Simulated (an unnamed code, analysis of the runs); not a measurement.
# Scatterers in a linear Fe chain, part 6 of 7

Wanted: T(E), conductance and thermopower of the chain with each of a few defects.

unnamed code; DFT RPBE, plane waves, PAW; relaxation of a chain's period (the session's first sound run).

So far, conductance of the junction (G₀): step 5 (transmission, 15 atoms, defect OH placed at the side …) 0.0482. Also conductance of the lead as this run defines it (G₀): step 3 (the wire at its relaxed period) 3.00.

## 7. Transmission, 14 atoms, defect C set into the chain

This step: DFT RPBE, plane waves, PAW; transmission of a junction in a chain (unnamed code).

The transmission is computed for this geometry in the same way.

Contents of input.yaml:

```yaml
crystal:
  lattice:
    - [7.5, 0.0, 0.0]
    - [0.0, 7.5, 0.0]
    - [0.0, 0.0, 31.7363053134]
  atoms:
    - { symbol: Fe, position: [0.5, 0.5, 0.0], spin: 3.05 }
    - { symbol: Fe, position: [0.5, 0.5, 0.073295104], spin: 3.05 }
    - { symbol: Fe, position: [0.5, 0.5, 0.146590208], spin: 3.05 }
    - { symbol: Fe, position: [0.5, 0.5, 0.219885312], spin: 3.05 }
    - { symbol: Fe, position: [0.5, 0.5, 0.2901619579], spin: 2.98 }
    - { symbol: Fe, position: [0.5, 0.5, 0.3714219944], spin: 2.9 }
    - { symbol: Fe, position: [0.5, 0.5, 0.4398419721], spin: 2.07 }
    - { symbol: Fe, position: [0.5, 0.5, 0.5497674823], spin: 1.96 }
    - { symbol: Fe, position: [0.5, 0.5, 0.6331270783], spin: 2.91 }
    - { symbol: Fe, position: [0.5, 0.5, 0.7011776393], spin: 2.91 }
    - { symbol: Fe, position: [0.5, 0.5, 0.780114688], spin: 3.05 }
    - { symbol: Fe, position: [0.5, 0.5, 0.853409792], spin: 3.05 }
    - { symbol: Fe, position: [0.5, 0.5, 0.926704896], spin: 3.05 }
    - { symbol: C, position: [0.5, 0.5, 0.496426569], spin: -0.33 }
magnetization:
  spin_polarized: true
kpoints:
  mp_grid: { grid: [1, 1, 4] }
scf:
  occupations: { method: fermi_dirac, width: 0.05 }
hamiltonian:
  xc: rpbe
output:
  transmission:
    e_range: [-2, 2]
    de: 0.035
    kmesh: [1, 1]
    reduced_basis: true
    leads: [[12, 0]]
  dos: { projected: true, e_range: [-4, 3] }
  write_potential: true
  write_density: true
  volumetric_format: npy
```

Started as:

```bash
$ dft run input.yaml --threads 4 --pin off --max-ram 8192MiB --backend cpu --events-out ev --progress --plain --runs-dir out
```

Numbers of over 12 decimals in the logs are rounded to 6 here.

Output:

```text
[...]
Crystal: 14 atoms, lattice volume = 1785.167 Å³
Basis set: ecut = 420 eV, 34875 PW (Γ)
Bands: 150, of which v1, the nominal top of the filled ones, is band 106 counted from 1 (105 counted from 0)
Symmetry: 8 space group operations
[...]
k-points: 3 of 4 (time reversal used)
[...]
Starting moments: Σ|m| = 37.41 μB on 14 of 14 sites
[...]
SCF iter   1: F=—  HF=-58507.857284 eV  |F-HF|=—  |Δ(HF+E_count)|=         —  Δρ=3.12e-2 (↑3.12e-2 ↓2.22e-2)  dr2=2.10e1  dr2_m=8.15e0  M=42.745 μB ∫|m|=43.976 μB  β_m=0.30  ethr=3.10e-3  ⟨swp⟩=7.7  Hψ=3898  notcnv=0  defer=3
[...]
SCF iter  20: F=-58521.344115 eV  HF=-58521.344116 eV  |F-HF|=7.53e-8  |Δ(HF+E_count)|=   1.08e-8  Δρ=1.40e-6 (↑2.10e-7 ↓1.40e-6)  dr2=8.14e-8  dr2_m=7.83e-9  M=41.572 μB ∫|m|=43.380 μB  ethr=2.05e-12  ⟨swp⟩=11.5  Hψ=4412  notcnv=0
SCF 1 converged in 20 iterations: F = -58521.344115 eV  dr2 = 8.14e-8
[...]
transmission: 80 of 480 steps passed
transmission: 120 of 480 steps passed
[...]
transmission: 480 of 480 steps passed
Symmetry: 2 space group operations
[...]
SCF iter  14: F=-58521.353875 eV  HF=-58521.353875 eV  |F-HF|=2.23e-9  |Δ(HF+E_count)|=  2.91e-11  Δρ=1.89e-7 (↑2.97e-8 ↓1.89e-7)  dr2=2.33e-9  dr2_m=1.51e-10  M=41.585 μB ∫|m|=43.425 μB  ethr=1.10e-12  ⟨swp⟩=1.0  Hψ=2297  notcnv=0
SCF 2 converged in 14 iterations: F = -58521.353875 eV  dr2 = 2.33e-9
[...]
SCF iter   2: F=-58521.353875 eV  HF=-58521.353875 eV  |F-HF|=2.47e-9  |Δ(HF+E_count)|=  1.46e-11  Δρ=1.79e-7 (↑3.15e-8 ↓1.79e-7)  dr2=2.51e-9  dr2_m=1.03e-10  M=41.585 μB ∫|m|=43.425 μB  ethr=1.06e-12  ⟨swp⟩=7.3  Hψ=2154  notcnv=0
SCF 3 converged in 2 iterations: F = -58521.353875 eV  dr2 = 2.51e-9
transmission: 80 of 480 steps passed
transmission: 120 of 480 steps passed
[...]
transmission: 480 of 480 steps passed
Symmetry: 1 space group operations
[...]
SCF iter   4: F=—  HF=-58521.358310 eV  |F-HF|=—  |Δ(HF+E_count)|=   6.98e-1  Δρ=2.62e-3 (↑3.14e-4 ↓2.62e-3)  dr2=4.25e-1  dr2_m=2.45e-2  M=41.585 μB ∫|m|=43.443 μB  ethr=4.72e-7  ⟨swp⟩=1.0  Hψ=2996  notcnv=0
this SCF's setup event announced max_iter 4: a cap that the engine derives, which gives way to 164 iterations because this look along open shells stands lower than the state that it set out from. From here on the SCF can send more iterations than it announced.
SCF iter   5: F=—  HF=-58521.356183 eV  |F-HF|=—  |Δ(HF+E_count)|=   2.13e-3  Δρ=5.25e-4 (↑5.89e-5 ↓5.25e-4)  dr2=2.19e-2  dr2_m=1.07e-3  M=41.591 μB ∫|m|=43.433 μB  ethr=4.72e-7  ⟨swp⟩=1.2  Hψ=2607  notcnv=0
[...]
SCF iter  15: F=-58521.356361 eV  HF=-58521.356361 eV  |F-HF|=1.10e-8  |Δ(HF+E_count)|=  7.28e-12  Δρ=5.38e-7 (↑8.32e-8 ↓5.38e-7)  dr2=1.18e-8  dr2_m=9.28e-10  M=41.589 μB ∫|m|=43.434 μB  ethr=5.54e-12  ⟨swp⟩=1.0  Hψ=2392  notcnv=0
SCF 4 converged in 15 iterations: F = -58521.356361 eV  dr2 = 1.18e-8
[...]
SCF iter   2: F=-58521.356361 eV  HF=-58521.356361 eV  |F-HF|=9.52e-9  |Δ(HF+E_count)|=  1.09e-10  Δρ=4.59e-7 (↑1.09e-7 ↓4.59e-7)  dr2=9.79e-9  dr2_m=5.30e-10  M=41.589 μB ∫|m|=43.434 μB  ethr=5.57e-12  ⟨swp⟩=8.7  Hψ=2398  notcnv=0
SCF 5 converged in 2 iterations: F = -58521.356361 eV  dr2 = 9.79e-9
transmission: 80 of 480 steps passed
transmission: 120 of 480 steps passed
[...]
transmission: 480 of 480 steps passed
[...]
SCF iter   4: F=—  HF=-58521.356196 eV  |F-HF|=—  |Δ(HF+E_count)|=   1.32e-3  Δρ=1.43e-4 (↑1.85e-5 ↓1.43e-4)  dr2=1.41e-3  dr2_m=7.44e-5  M=41.590 μB ∫|m|=43.435 μB  ethr=4.72e-7  ⟨swp⟩=1.0  Hψ=2458  notcnv=0
an SCF along what the orbitals of the run's state read of its open shells (or to have them read: on a GPU, or by another smearing), with 7 of the crystal's symmetry operations given up, reached no lower state that the run goes on to. This is no proof of a minimum
[...]
SCF converged after 2 iterations
Stability not told: the SCF's own minimisation came to no verdict on its close; the lowest value that the minimisation read is 7.5e-2 (residual 1.5e-1): no lower mode is shown, and none is ruled out
Magnetization: 41.5895 μB (126.7947 up, 85.2053 down)
Absolute magnetization: 43.4353 μB (∫|ρ↑−ρ↓|, with the PAW one-centre terms)
[...]
Per-site moments (μB) at R_I (Å): [(3.022651, 0.959523), (3.045408, 0.959523), (3.010387, 0.959523), (2.968284, 0.920007), (2.987139, 0.920007), (2.911944, 0.895701), (2.088583, 0.740762), (1.978057, 0.698298), (2.914898, 0.890865), (2.923943, 0.890865), (3.040429, 0.959523), (3.043444, 0.959523), (3.031150, 0.959523), (-0.325723, 0.698298)]
Free energy (F): -58521.356361 eV
[...]
Internal energy: -58521.133551 eV  (E = F + TS)
E sigma→0 (E₀):  -58521.244956 eV
Entropy (-TS):   -0.222810 eV (-15.915 meV/atom)
Fermi energy:    -1.876148 eV
[...]
--- Band table (eV; the first three rows and the last of 6) ---
  k-point 0 ↑: bands = [... 102 lower, -4.2040, -4.1915, -4.0726, -3.9839, -3.8906, -3.8743, -3.8517, -3.7586, ... 40 higher]
  k-point 1 ↑: bands = [... 102 lower, -4.1829, -4.1694, -4.0762, -3.9840, -3.9222, -3.9092, -3.8715, -3.7771, ... 40 higher]
  k-point 2 ↑: bands = [... 102 lower, -4.1598, -4.1437, -4.0795, -3.9841, -3.9589, -3.9451, -3.8691, -3.7950, ... 40 higher]
  k-point 2 ↓: bands = [... 102 lower, -1.3299, -1.2867, -1.2762, -1.2517, -1.2056, -1.2000, -1.1416, -1.0687, ... 40 higher]
--- Transmission ---
  basis      : 497 plane waves across, 40 finite elements along
  points     : 1, standing for a mesh of 1 x 1
[...]
filled         : 12.6 meV over the level at which it is neutral
    channels       : 1.000000e0 up, 5.000000e0 down
[...]
junction   : crystal 0 to crystal 0, 0.47 to 29.88 Å
    transmission   : 9.497240e-1 up, 1.325082e-1 down
[...]
conductance    : 7.3735e13 S/m² at 300 K (7.5807e13 on every other energy)
[...]
resistance     : 8.0935e-4 Ω µm² beyond half of each lead's own
```

The job ended after 9.6 min (4 threads of AMD EPYC 9R45, shared host; peak memory 5.4 GiB).

This step gave:

- energy at zero smearing: -58521.2450 eV
- total moment: 41.59 μB
- absolute moment: 43.44 μB
- transmission at the energy nearest the Fermi level, spin up: 0.9497
- transmission at the energy nearest the Fermi level, spin down: 0.1325
- step of the lead's Hamiltonian: 23.1 meV
- conductance of the junction: 0.5353 G₀

Transmission against energy, zero at the Fermi level:

| energy (eV) | spin up | spin down |
| --- | --- | --- |
| -2.000 | 0.540 | 0.197 |
| -1.790 | 1.81 | 0.217 |
| -1.650 | 2.10 | 0.227 |
| -1.615 | 1.58 | 0.228 |
| -1.405 | 0.660 | 0.223 |
| -1.370 | 0.817 | 0.220 |
| -1.195 | 0.201 | 0.199 |
| -0.985 | 0.450 | 0.917 |
| -0.810 | 0.654 | 1.76 |
| -0.600 | 0.844 | 0.364 |
| -0.390 | 0.962 | 1.00 |
| -0.215 | 0.994 | 0.372 |
| -0.005 | 0.950 | 0.133 |
| 0.205 | 0.862 | 0.168 |
| 0.415 | 0.782 | 1.81 |
| 0.590 | 0.735 | 1.53 |
| 0.800 | 0.701 | 1.61 |
| 1.010 | 0.679 | 2.16 |
| 1.185 | 0.662 | 2.54 |
| 1.395 | 0.652 | 2.80 |
| 1.465 | 0.688 | 2.82 |
| 1.605 | 0.817 | 2.26 |
| 1.815 | 0.972 | 0.833 |

The open channels of the lead by energy, zero at the Fermi level:

| energy (eV) | spin up | spin down |
| --- | --- | --- |
| -2.000 | 4 | 1 |
| -1.790 | 4 | 1 |
| -1.615 | 4 | 1 |
| -1.405 | 4 | 1 |
| -1.195 | 1 | 1 |
| -0.985 | 1 | 3 |
| -0.810 | 1 | 3 |
| -0.600 | 1 | 3 |
| -0.390 | 1 | 4 |
| -0.215 | 1 | 4 |
| -0.005 | 1 | 5 |
| 0.205 | 1 | 1 |
| 0.415 | 1 | 4 |
| 0.590 | 1 | 6 |
| 0.800 | 1 | 5 |
| 1.010 | 1 | 5 |
| 1.185 | 1 | 4 |
| 1.395 | 3 | 4 |
| 1.605 | 3 | 4 |
| 1.815 | 3 | 1 |

Projected DOS an atom over height of the atomic layer and energy from the Fermi level. Layers: Fe Fe Fe Fe Fe Fe Fe C Fe Fe Fe Fe Fe Fe (hydrogen named only where alone); broadened by a Gaussian of 0.15 eV, since few k-points sample the long cell.

Values in states/eV, 22 rows by 14 columns, each cell a mean:
```
0.97 0.99 1.02 1.18 1.01 1.14 1.16 0.57 1.14 1.41 1.50 1.00 1.09 1.05
1.38 1.51 1.49 2.02 1.41 1.99 1.96 0.55 2.62 1.95 2.10 1.32 1.59 1.36
2.22 1.96 1.92 2.37 2.01 1.54 1.83 2.02 1.86 1.89 2.02 2.35 2.10 2.12
2.81 2.69 2.89 2.27 2.99 2.74 2.44 2.73 1.71 2.61 2.21 3.48 2.49 2.69
2.94 2.85 2.86 2.37 3.23 3.29 2.28 0.87 2.10 2.66 2.49 2.93 2.74 2.90
2.05 2.47 1.86 1.89 2.14 1.44 1.44 0.30 2.40 1.41 1.97 1.66 2.36 2.12
1.85 1.96 1.76 1.80 1.75 1.61 1.92 0.27 2.79 1.55 1.70 1.64 1.96 1.81
1.63 1.27 1.79 1.33 1.65 1.46 1.67 0.27 1.42 1.64 1.42 1.92 1.49 1.59
1.33 1.37 1.30 1.26 1.62 1.56 1.75 0.28 1.02 1.60 1.47 1.40 1.46 1.12
1.20 1.29 1.26 1.42 1.42 1.85 1.74 0.26 0.88 1.82 1.97 1.23 1.31 1.44
1.92 1.98 2.25 2.36 1.66 1.40 1.13 0.18 0.59 1.66 1.78 1.61 1.71 2.10
1.81 1.78 2.01 2.58 1.61 1.27 1.03 0.16 1.10 2.02 2.17 1.66 1.76 1.90
1.64 1.28 1.21 1.69 1.18 2.25 1.68 0.31 3.55 2.03 2.01 1.34 1.47 1.80
1.51 1.36 1.23 1.16 1.05 1.98 2.33 0.26 2.34 1.60 1.08 1.42 1.71 1.06
1.31 1.49 1.45 0.80 1.79 1.46 3.12 0.20 0.99 1.70 0.94 1.67 1.58 1.06
1.71 1.74 2.22 1.52 2.59 2.03 2.87 1.40 3.02 1.89 1.79 2.36 1.38 1.93
2.82 2.97 2.33 3.44 2.20 3.90 3.54 2.69 3.60 2.50 3.10 2.52 2.37 2.66
3.56 3.78 3.24 3.93 2.93 4.30 1.31 0.86 2.04 3.81 3.78 3.15 3.87 3.46
4.31 4.14 4.59 3.49 4.69 3.27 0.87 0.38 1.15 3.97 3.76 4.63 4.43 4.38
2.86 2.83 2.99 2.58 3.16 1.61 1.39 0.70 1.54 2.34 2.51 3.00 2.98 3.14
0.65 0.92 0.74 0.66 0.89 0.78 0.89 0.48 0.99 0.76 0.72 0.59 0.90 0.82
0.26 0.22 0.10 0.20 0.32 0.17 0.11 0.09 0.13 0.31 0.40 0.19 0.14 0.21
```
Columns: height of the atomic layer (Å) from 0 to 29.4 (not evenly spaced); rows upwards: energy from the Fermi level (eV) from -3.98 to 1.47.

The conductance is 0.535 G₀, with 1 spin-up and 5 spin-down channels open in the lead. The lead's Hamiltonian steps by 23.1 meV, which the program lets pass, though it counts in the error estimate. The largest term of the program's error estimate is 13 %.

## 8. Conductance and thermopower from T(E), 14 atoms

This step: Landauer integrals over the computed T(E), interpolated linearly between its energies (analysis of the runs above).

Conductance and thermopower are moments of T(E) over the thermal window; sliding the window along E stands for a gate that leaves T(E) rigid.

Numbers from this step:

```
conductance at 300 K, interpolated from T(E) : 0.5363 G₀
thermopower at 300 K                         : 8.030 μV/K
Lorenz number over L0                        : 1.026
spin polarisation of the transmission        : 75.99 %
```

T(E) held rigid; rough near sharp steps of T(E). Conductance at 300 K against shift of the leads' level:

shift of the leads' level (eV), conductance at 300 K (G₀) and a bar from the least value:
```
     -1.6       0.86 #############
     -1.4       0.45 #####
     -1.2       0.21 
     -1.0       0.61 ########
     -0.8       1.11 ##################
     -0.6       0.62 ########
     -0.4       0.93 ##############
     -0.2       0.72 ##########
      0.0       0.54 ######
      0.2       0.52 ######
      0.4       1.30 ######################
      0.6       1.12 ##################
      0.8       1.16 ###################
      1.0       1.41 ########################
      1.2       1.61 ############################
      1.4       1.72 ##############################
      1.6       1.46 #########################
```

T(E) held rigid; rough near sharp steps of T(E). The thermopower at 300 K by shift of the leads' level:

shift of the leads' level (eV), thermopower at 300 K (μV/K) and a bar from the least value:
```
     -1.6       27.0 ##############################
     -1.4       27.2 ##############################
     -1.2       -8.9 ##################
     -1.0      -61.2 
     -0.8       13.6 #########################
     -0.6        8.8 ########################
     -0.4       -5.6 ###################
     -0.2        4.9 ######################
      0.0        8.0 #######################
      0.2      -21.1 ##############
      0.4       -3.5 ####################
      0.6       -0.7 #####################
      0.8       -4.5 ###################
      1.0       -6.4 ###################
      1.2       -3.5 ####################
      1.4       -1.6 ####################
      1.6       25.1 #############################
```

The two levels move by half the bias each and T(E) is held rigid. The current from the zero-bias T(E) by bias:

| bias (V) | current from the zero-bias T(E) (μA) |
| --- | --- |
| 0.000 | 0 |
| 0.100 | 4.16 |
| 0.200 | 8.43 |
| 0.300 | 13.0 |
| 0.400 | 17.7 |
| 0.500 | 22.8 |
| 0.600 | 28.8 |
| 0.700 | 36.2 |
| 0.800 | 44.6 |
| 0.900 | 53.1 |
| 1.000 | 60.6 |
| 1.100 | 67.5 |
| 1.200 | 74.1 |
| 1.300 | 81.0 |
| 1.400 | 88.2 |
| 1.500 | 95.9 |
| 1.600 | 104 |
| 1.700 | 113 |
| 1.800 | 122 |
| 1.900 | 131 |
| 2.000 | 140 |

By hand, Mott's formula: S = −(π²k²T/3e) d ln T/dE, and π²k²T/3e = 7.33 μV/K × eV at 300 K. The computed T is 1.13 at -0.075 eV and 0.960 at +0.065 eV (both spins added), so d ln T/dE ≈ -1.15 per eV and S ≈ 8.44 μV/K, against 8.03 from the integrals.

The thermopower is 8.03 μV/K. The Lorenz ratio is 1.03, where the Wiedemann-Franz law gives 1. Moving the level by up to 0.1 eV either way gives 3.0 to 18 μV/K.

[end of part 6 of 7]

[Logs are printed without paths, hosts, clocks, repeated set-up lines and the standing remarks that a program may print on its own settings, such as how far it seeks lower states.]

[Hosts, paths, dates, database ids (printed as entryN), source tags and the programs' standing remarks are cut or masked in the printed files.]
